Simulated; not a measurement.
Records of electronic-structure calculations.

**A hypothetical structure for CaNbCdF**

It takes space group P4/nmm (No. 129, tetragonal). Conventional cell: a = 3.683 Å, b = 3.683 Å, c = 12.727 Å, α = 90.00°, β = 90.00°, γ = 90.00°. Nearest to Cd lie 4 Cd at 2.60 Å. Nearest to Nb lie 4 Cd at 3.02 Å. Ca has 4 F at 2.30 Å nearest. Nearest to F lie 4 Ca at 2.30 Å. Farther neighbours and most contacts between anions are not listed.

```
Cd Nb Ca F
1.0
     3.68308    0.00000    0.00000
     0.00000    3.68308    0.00000
     0.00000    0.00000   12.72658
Cd Nb Ca F
2 2 2 2
Direct
  0.00000 0.00000 0.00000
  0.50000 0.50000 0.00000
  0.00000 0.50000 0.18834
  0.50000 0.00000 0.81166
  0.00000 0.50000 0.60801
  0.50000 0.00000 0.39199
  0.00000 0.00000 0.50000
  0.50000 0.50000 0.50000
```

```yaml
method: DFT, r2SCAN, plane-wave PAW, files of the set soft_1, scalar-relativistic, no spin, cell and ions relaxed at zero pressure; PAW set soft_1 (and 1 further level or step)
program: unnamed code
settings_of_one_run: cutoff 500 eV, 6×6×3 k-mesh, Fermi-Dirac occupations, smearing width 0.05 eV, PAW set soft 1
cost: 2 runs, 2.3 min in all on 4 threads of Arm Neoverse V2, shared host (the runs of this entry)
notes: Bands cross the Fermi level, so it is a metal or semimetal at this level. Semilocal functionals can close a small real gap, so this isn’t settled for compounds with anions. The runs have no spin, and magnetism wasn’t tested.
space_group_relaxed: P4/nmm
conventional_cell: a = 3.683, b = 3.683, c = 12.727 Å; α = 90.0°, β = 90.0°, γ = 90.0°
volume_per_atom: 21.58 Å³ (guess 19.69)
```

CaNbCdF relaxes to P4/nmm with a = 3.683, b = 3.683 and c = 12.727 Å. The guessed volume was 9 % too small.

[Logs are printed without paths, hosts, clocks, repeated set-up lines and the standing remarks that a program may print on its own settings, such as how far it seeks lower states.]

[Hosts, paths, dates, database ids (printed as entryN), source tags and the programs' standing remarks are cut or masked in the printed files.]
